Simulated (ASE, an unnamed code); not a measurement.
**Convergence of a linear-scaling basis for hcp Mg, size series (64 atoms)**

Wanted: errors and times of a linear-scaling basis for hcp Mg, size series (64 atoms). A setting counts as converged where the r.m.s. difference of forces stays under 1 % of the r.m.s. force.

Main program and level: unnamed code; Kohn-Sham DFT, PBE, PAW (set soft_2), plane waves.

## (1) The structure

The cell holds 64 atoms: 64 Mg. Cell: a = 12.836 Å, b = 12.836 Å, c = 10.422 Å, α = 90.0°, β = 90.0°, γ = 120.0°. It derives from Mg (hcp), repeated 4×4×2. Hcp Mg (a = 3.209 Å, c = 5.211 Å), 4 x 4 x 2 conventional cells; every coordinate displaced by a Gaussian of 0.03 Å.

Before any run, some limits are plain. The Brillouin zone is sampled at Γ only, in a cell whose shortest periodic width is 10 Å.

## (2) Plane-wave single point

The first run fixes the reference, at a cutoff of 420 eV.

File input.yaml:

```yaml
crystal:
  lattice:
    - [12.836, 0.0, 0.0]
    - [-6.418, 11.1163, 0.0]
    - [0.0, 0.0, 10.422]
  atoms:
    - { symbol: Mg, position: [8.0e-05, 0.99539, 0.00108] }
    - { symbol: Mg, position: [0.07917, 0.16337, 0.24784] }
    - { symbol: Mg, position: [0.99883, 0.00289, 0.49818] }
    - { symbol: Mg, position: [0.08375, 0.16474, 0.75175] }
    - { symbol: Mg, position: [0.99694, 0.24958, 0.00224] }
    - { symbol: Mg, position: [0.08521, 0.4152, 0.25356] }
    - { symbol: Mg, position: [0.00596, 0.25092, 0.49855] }
    - { symbol: Mg, position: [0.07713, 0.41616, 0.74915] }
    - { symbol: Mg, position: [0.99997, 0.50244, 0.99559] }
    - { symbol: Mg, position: [0.08304, 0.66515, 0.24988] }
    - { symbol: Mg, position: [0.00017, 0.49707, 0.49876] }
    - { symbol: Mg, position: [0.08868, 0.66991, 0.75028] }
    - { symbol: Mg, position: [0.00435, 0.75164, 0.9932] }
    - { symbol: Mg, position: [0.08297, 0.91649, 0.25022] }
    - { symbol: Mg, position: [0.00139, 0.74742, 0.49633] }
    - { symbol: Mg, position: [0.08553, 0.91717, 0.75137] }
    - { symbol: Mg, position: [0.25539, 0.00122, 0.00311] }
    - { symbol: Mg, position: [0.33522, 0.16693, 0.24896] }
    - { symbol: Mg, position: [0.24981, 0.00066, 0.49946] }
    - { symbol: Mg, position: [0.33368, 0.16294, 0.74954] }
    - { symbol: Mg, position: [0.25078, 0.2512, 0.99833] }
    - { symbol: Mg, position: [0.33271, 0.41364, 0.24788] }
    - { symbol: Mg, position: [0.25129, 0.25323, 0.50145] }
    - { symbol: Mg, position: [0.32913, 0.4118, 0.7575] }
    - { symbol: Mg, position: [0.25018, 0.50336, 0.00615] }
    - { symbol: Mg, position: [0.33278, 0.66516, 0.25277] }
    - { symbol: Mg, position: [0.25123, 0.49862, 0.50467] }
    - { symbol: Mg, position: [0.33161, 0.6657, 0.7493] }
    - { symbol: Mg, position: [0.24942, 0.75486, 0.99973] }
    - { symbol: Mg, position: [0.33384, 0.91609, 0.25486] }
    - { symbol: Mg, position: [0.25173, 0.75254, 0.49942] }
    - { symbol: Mg, position: [0.33742, 0.91731, 0.74679] }
    - { symbol: Mg, position: [0.5013, 0.00083, 0.00549] }
    - { symbol: Mg, position: [0.58402, 0.1677, 0.25134] }
    - { symbol: Mg, position: [0.4977, 0.99988, 0.49928] }
    - { symbol: Mg, position: [0.58083, 0.1621, 0.7506] }
    - { symbol: Mg, position: [0.49669, 0.24654, 0.99872] }
    - { symbol: Mg, position: [0.58128, 0.41161, 0.24673] }
    - { symbol: Mg, position: [0.49892, 0.25048, 0.50052] }
    - { symbol: Mg, position: [0.58471, 0.41592, 0.74823] }
    - { symbol: Mg, position: [0.50113, 0.50099, 0.00429] }
    - { symbol: Mg, position: [0.58576, 0.66674, 0.2497] }
    - { symbol: Mg, position: [0.50262, 0.49979, 0.50101] }
    - { symbol: Mg, position: [0.58242, 0.66712, 0.74895] }
    - { symbol: Mg, position: [0.49872, 0.74701, 0.00416] }
    - { symbol: Mg, position: [0.58658, 0.9159, 0.24706] }
    - { symbol: Mg, position: [0.4996, 0.74712, 0.49923] }
    - { symbol: Mg, position: [0.58089, 0.91466, 0.74766] }
    - { symbol: Mg, position: [0.74996, 0.99728, 0.00598] }
    - { symbol: Mg, position: [0.82929, 0.1636, 0.24969] }
    - { symbol: Mg, position: [0.74891, 0.9994, 0.50076] }
    - { symbol: Mg, position: [0.83115, 0.16771, 0.75197] }
    - { symbol: Mg, position: [0.75278, 0.24925, 0.00387] }
    - { symbol: Mg, position: [0.83316, 0.41574, 0.24765] }
    - { symbol: Mg, position: [0.74932, 0.24861, 0.50093] }
    - { symbol: Mg, position: [0.82806, 0.41317, 0.74912] }
    - { symbol: Mg, position: [0.75108, 0.49792, 0.99944] }
    - { symbol: Mg, position: [0.82984, 0.66041, 0.2449] }
    - { symbol: Mg, position: [0.75295, 0.50199, 0.49589] }
    - { symbol: Mg, position: [0.82925, 0.66637, 0.74595] }
    - { symbol: Mg, position: [0.74555, 0.74419, 0.00123] }
    - { symbol: Mg, position: [0.83441, 0.91854, 0.25193] }
    - { symbol: Mg, position: [0.74961, 0.75139, 0.50189] }
    - { symbol: Mg, position: [0.83503, 0.91516, 0.75207] }
kpoints:
  mp_grid: { grid: [1, 1, 1] }
hamiltonian:
  xc: pbe
scf:
  occupations: { method: fermi_dirac, width: 0.1 }
output:
  forces: true
  stress: true
  populations: intrinsic
  dos:
    method: { smearing: { sigma: 0.08 } }
    de: 0.1
    projected: { site_lists: { Mg: [Mg] } }
  eigenvalues: true
  write_density: true
  write_potential: true
  volumetric_format: npy
```

Launch:

```bash
$ dft run input.yaml --threads 8 --pin off --max-ram 15872MiB --backend cpu --events-out ev --progress --plain --runs-dir out
```

Numbers of over 12 decimals in the logs are rounded to 6 here.

The program printed:

```text
Engine: dft, aarch64-unknown-linux-gnu
Pseudopotentials: kind: paw
Pseudopotential: Mg, paw, valence charge 10, recommended cutoff 420 eV (normal), Mg.paw
Functional definition: PBE
  parameter kappa = 0.804
  parameter beta = 0.066725
  exchange = pbe_x(kappa = kappa, mu = beta*pi^2/3)
  correlation = pbe_c(beta = beta)
Crystal: 64 atoms, lattice volume = 1487.103 Å³
Basis set: ecut = 420 eV, 29123 PW (Γ), exchange–correlation on 180×180×144 points (8 copies of the dense FFT grid, shifted against one another)
Bands: 384, of which v1, the nominal top of the filled ones, is band 320 counted from 1 (319 counted from 0)
Symmetry: 1 space group operations
Space group: P1 (ITA 1), of the structure as read, at distance tolerance 1.1e-4 Å
k-points: 1
Non-local potential: Mg, projectors of the file, l = 0: 3, l = 1: 2, l = 2: 1
PAW form: soft (Blöchl's): semilocal exchange-correlation on the pseudo side does not see the compensation charge
PAW one-centre angular grid: Mg, 110 points (default); XC on 64 Gauss nodes
Initial density: superposition of atomic densities (neutral atoms: chi_scale 0, normalization atom), corrected by the library's trained network
Initial wavefunctions: pseudopotential atomic-orbital guess
Functional: x = pbe(κ = 0.804, μ = 0.219515), c = pbe(β = 0.066725)
SCF iter   1: F=—  HF=-123124.498047 eV  |F-HF|=—  |Δ(HF+E_count)|=         —  Δρ=3.72e-3  dr2=3.18e-1  ethr=1.77e-3  ⟨swp⟩=10.0  Hψ=1649  notcnv=0
preconditioner: auto → Resta (q_TF=auto, 2.371 Å⁻¹)  ε∞=6.2  [insulator: Δε(μ)=0.307 eV  Ē_g=4.788 eV  σ=0.100 eV  W_gap=0.64  n_scr=354 (ndim 8)  ℏωp=10.9 eV  f_vac=0.000  D(μ)=39.93/eV (n_scr^D=276)  ε∞_Penn≈6.2]
SCF iter   2: F=—  HF=-123124.474913 eV  |F-HF|=—  |Δ(HF+E_count)|=   2.31e-2  Δρ=2.51e-3  dr2=1.42e-1  ethr=4.97e-5  ⟨swp⟩=1.0  Hψ=442  notcnv=0
SCF iter   3: F=—  HF=-123124.456930 eV  |F-HF|=—  |Δ(HF+E_count)|=   1.80e-2  Δρ=1.56e-4  dr2=3.80e-3  ethr=2.22e-5  ⟨swp⟩=1.0  Hψ=366  notcnv=0
SCF iter   4: F=—  HF=-123124.456729 eV  |F-HF|=—  |Δ(HF+E_count)|=   2.02e-4  Δρ=5.52e-5  dr2=4.30e-4  ethr=5.93e-7  ⟨swp⟩=2.0  Hψ=423  notcnv=0
SCF iter   5: F=—  HF=-123124.456695 eV  |F-HF|=—  |Δ(HF+E_count)|=   3.39e-5  Δρ=2.40e-5  dr2=1.23e-5  ethr=6.71e-8  ⟨swp⟩=2.0  Hψ=402  notcnv=0
SCF iter   6: F=—  HF=-123124.456645 eV  |F-HF|=—  |Δ(HF+E_count)|=   4.97e-5  Δρ=5.89e-6  dr2=9.09e-7  ethr=1.92e-9  ⟨swp⟩=2.0  Hψ=435  notcnv=0
SCF iter   7: F=—  HF=-123124.456645 eV  |F-HF|=—  |Δ(HF+E_count)|=   2.79e-8  Δρ=1.68e-6  dr2=4.95e-7  ethr=1.56e-11  ⟨swp⟩=13.0  Hψ=2513  notcnv=0
SCF iter   8: F=-123124.456645 eV  HF=-123124.456645 eV  |F-HF|=4.22e-8  |Δ(HF+E_count)|=   3.96e-8  Δρ=6.93e-7  dr2=4.99e-8  ethr=1.56e-11  ⟨swp⟩=5.0  Hψ=1841  notcnv=0
SCF 1 converged in 8 iterations: F = -123124.456645 eV  dr2 = 4.99e-8
  greatest PAW one-centre occupation: 1.000 electrons in one spin orbital (limit 2), on the Mg atom at site 31 (counted from 0), in its partial waves of l = 0
SCF converged after 8 iterations
Free energy (F): -123124.456645 eV
Harris-Foulkes:  -123124.456645 eV  (|F-HF|=4.22e-8)
Internal energy: -123123.036266 eV  (E = F + TS)
E sigma→0 (E₀):  -123123.746456 eV
Entropy (-TS):   -1.420379 eV (-22.193 meV/atom)
Fermi energy:    5.248844 eV
--- Per-component energies (eV) ---
  E_band       = -22953.319604
  E_kinetic    = 4783.163050
  E_local      = -104038.671793  (includes V_loc(G=0)·N_el)
  E_nonlocal   = 6125.742093
  E_hartree    = 37167.313231
  E_xc         = -1815.130841
  E_vxc        = -2341.399914  (∫ρ·V_xc dr)
  E_paw        = -18724.937276  (= ΣΔE_a)
  E_vpaw       = -1816.793368  (= ΣTr[D̂ρ^β])
  E_aug_tail   = -0.000228  (compensation charges beyond the density's cutoff)
  E_ewald      = -46620.514502
  E_smearing   = -1.420379  (= −TS)
  E_closure    = -0.000000  (closes the sum)
  Σ components = -123124.456645   (vs F -123124.456645, Δ=0.00e0)
--- Forces (eV/Å), atoms counted from 1 ---
  atom   1  Mg    -0.03095477     0.06746681    -0.01437592
  atom   2  Mg     0.10682775     0.07674158     0.00903502
  atom   3  Mg     0.10194912    -0.07882531     0.10027040
  atom   4  Mg    -0.07695252     0.02294767    -0.03031796
  atom   5  Mg     0.10322398     0.00621186    -0.07089443
  atom   6  Mg    -0.07991518    -0.00079843    -0.07845532
  atom   7  Mg    -0.16915877    -0.05348212     0.07497896
  atom   8  Mg     0.15361730    -0.02701776     0.04727427
  atom   9  Mg     0.04060902    -0.03265549     0.10900829
  atom  10  Mg     0.00620868    -0.00165034    -0.08340503
  atom  11  Mg    -0.01841742     0.05195113     0.05148606
  atom  12  Mg    -0.13554079    -0.08485455    -0.12677742
  atom  13  Mg    -0.13282637    -0.05103828     0.15302606
  atom  14  Mg     0.02118274    -0.04552992    -0.04060648
[...]
atom  63  Mg     0.07454833    -0.00617743    -0.09816956
  atom  64  Mg    -0.09848313     0.04813566     0.01322024
  max |Σ_I F_I| component: 1.33e-6 eV/Å
--- Stress (GPa, compression-positive) ---
       -0.586668      -0.009255      -0.000006
       -0.009255      -0.543784      -0.004067
       -0.000006      -0.004067      -0.158735
  P = ⅓ Tr σ = -0.4297 GPa (-4.297 kbar)
--- Band table (eV) ---
  k-point 0: bands = ["-70.5055", "-70.5046", "-70.5024", "-70.4979", [... 368 levels ...], "8.6742", "8.6762", "8.6796", "8.6849", "8.6877", "8.6973", "8.7010", "8.7036", "8.7088", "8.7813", "8.7871", "8.7998"]
--- intrinsic populations: 64 sites ---
  site symbol       q [e]
     0     Mg      9.9148
     1     Mg      9.8848
     2     Mg      9.9169
[...]
63     Mg      9.8212
  spilling = 0.014952 (of n_electrons = 640.000000)
```

Elapsed: 13 s, on 8 threads of Arm Neoverse V1, shared host; peak memory 1.8 GiB; 95 s of CPU time.

Numbers from this run:

```
free energy                             : -123124.4566 eV
free energy per atom                    : -1923.8196 eV/atom
SCF cycles                              : 8
pressure                                : -0.4297 GPa
r.m.s. force component                  : 0.07858 eV/Å
longest force                           : 0.2462 eV/Å
Fermi energy                            : 5.249 eV
levels partly filled by over 2 per cent : 18
spilling of the projection              : 0.01495
```

Length of the force by element:

```tsv
element	coordination	atoms	mean length of the force (eV/Å)	spread	least	most
Mg	all	64	0.127	0.0484	0.0313	0.246
```

States in the cell by windows of 1 eV, zero at the Fermi level; the larger projections on atomic orbitals stand beside the total:

```tsv
from (eV)	to (eV)	total	Mg s
-18	-7	0.0	0.0
-7	-6	2.0	2.0
-6	-5	16.0	15.9
-5	-4	10.9	10.6
-4	-3	17.1	16.4
-3	-2	8.1	7.4
-2	-1	38.4	27.2
-1	0	37.5	12.8
0	1	12.1	9.8
1	2	29.1	1.1
2	3	35.4	0.4
```

The curve was stored every 0.10 eV, coarse against its broadening of 0.08 eV, so these counts are rough.

The stored curve holds about 130 of the 640 electrons; the rest, give or take the few that broadening carries across the Fermi level, lie in deeper levels below its range.

The levels nearest the highest filled one (over half full), pooled over k-points and spins:

```tsv
level less the highest filled one (eV)	occupation
-0.0239	1.64
-0.0201	1.63
-0.0136	1.61
-0.0097	1.59
-0.0018	1.57
0	1.56
0.295	0.313
0.315	0.264
0.324	0.246
0.325	0.243
0.328	0.237
0.347	0.199
```

Valence density in the ab plane at fractional z = 0.001, with atoms of Mg within 0.2 Å of it. It is the smooth field of the valence electrons, not physical close to the nuclei.

Ten steps, logarithmic in the rise over the least value, from '0' (0 e/Å³) to '9' (22 e/Å³), each cell a mean:
```
850000048850000058840000158850000158
200000012100000012100000023100000023
000000000000000000000000000000000000
000000000000000000000000000000000000
552000003652000001441000001441000001
984000048972000038972000038972000037
850000158730000068840000169840000048
100000011000000022100000023100000012
000000000000000000000000000000000000
000000000000000000000000000000000000
552000002552000002552000001442000002
973000048972000038983000028983000048
740000158740000058840000058850000158
000000011000000012100000022100000012
000000000000000000000000000000000000
000000000000000000000000000000000000
441000002452000001441000001442000001
972000038983000048972000028983000048
840000058840000168840000048850000168
100000012100000023100000012100000022
000000000000000000000000000000000000
000000000000000000000000000000000000
442000001452000002552000001442000001
983000027984000038983000028983000037
```
Columns run along a (12.8 Å), rows up along b (12.8 Å). Atoms in or near the plane, at fractional coordinates: Mg at (0.00, 0.00), Mg at (0.00, 0.25), Mg at (0.00, 0.50), Mg at (0.00, 0.75), Mg at (0.26, 0.00), Mg at (0.25, 0.25), Mg at (0.25, 0.50), Mg at (0.25, 0.75), Mg at (0.50, 0.00), Mg at (0.50, 0.25), Mg at (0.50, 0.50), Mg at (0.50, 0.75), Mg at (0.75, 0.00), Mg at (0.75, 0.25) and more.

Electrostatic potential energy in the ab plane at fractional z = 0.001, with atoms of Mg within 0.2 Å of it. With pseudopotentials it is smooth inside the atoms' cores, unlike the true potential.

Ten even steps from '0' (-74 eV) to '9' (7 eV), each cell a mean:
```
168999862268999851269999851268999851
899999987899999887899999877899999877
999999999999999999999999999999999999
999999999999999999999999999999999999
657899997557999998667999998668999998
016999961027999972027999972037999973
268999852379999841269999840269999862
899999988899999877899999877899999988
999999999999999999999999999999999999
999999999999999999999999999999999999
557999997557999998657999998667999998
027999962027999972027999972027999972
369999852379999851269999851268999851
899999888899999887899999877899999888
999999999999999999999999999999999999
999999999999999999999999999999999999
667999998657999998668999998667999998
027999972027999962027999972016999961
379999851269999841269999851268999841
899999887899999877899999987899999877
999999999999999999999999999999999999
999999999999999999999999999999999999
667999998657899998657999998667999998
027999973016999972017999972027999973
```
Columns run along a (12.8 Å; values clipped at the 3rd and 97th percentile), rows up along b (12.8 Å). Atoms in or near the plane, at fractional coordinates: Mg at (0.00, 0.00), Mg at (0.00, 0.25), Mg at (0.00, 0.50), Mg at (0.00, 0.75), Mg at (0.26, 0.00), Mg at (0.25, 0.25), Mg at (0.25, 0.50), Mg at (0.25, 0.75), Mg at (0.50, 0.00), Mg at (0.50, 0.25), Mg at (0.50, 0.50), Mg at (0.50, 0.75), Mg at (0.75, 0.00), Mg at (0.75, 0.25) and more.

## (3) Structure statistics

Bonds and neighbours are counted at the geometry of the runs.

Density 1.74 g/cm³, 23.24 Å³ an atom.

Pair distribution function in bins of 0.2 Å:

```tsv
r (Å)	total
3.00	0.03
3.20	10.70
3.40	0.08
3.60	0.00
3.80	0.00
4.00	0.00
4.20	0.00
4.40	0.56
4.60	2.14
4.80	0.00
5.00	0.00
5.20	0.67
5.40	0.52
5.60	4.89
5.80	0.00
6.00	0.98
6.20	1.98
6.40	1.30
6.60	0.05
6.80	0.00
7.00	0.12
7.20	2.04
7.40	0.01
7.60	1.87
7.80	0.80
```

(Part 1 of 2 ends here.)

[Logs are printed without paths, hosts, clocks, repeated set-up lines and the standing remarks that a program may print on its own settings, such as how far it seeks lower states.]

[Hosts, paths, dates, database ids (printed as entryN), source tags and the programs' standing remarks are cut or masked in the printed files.]
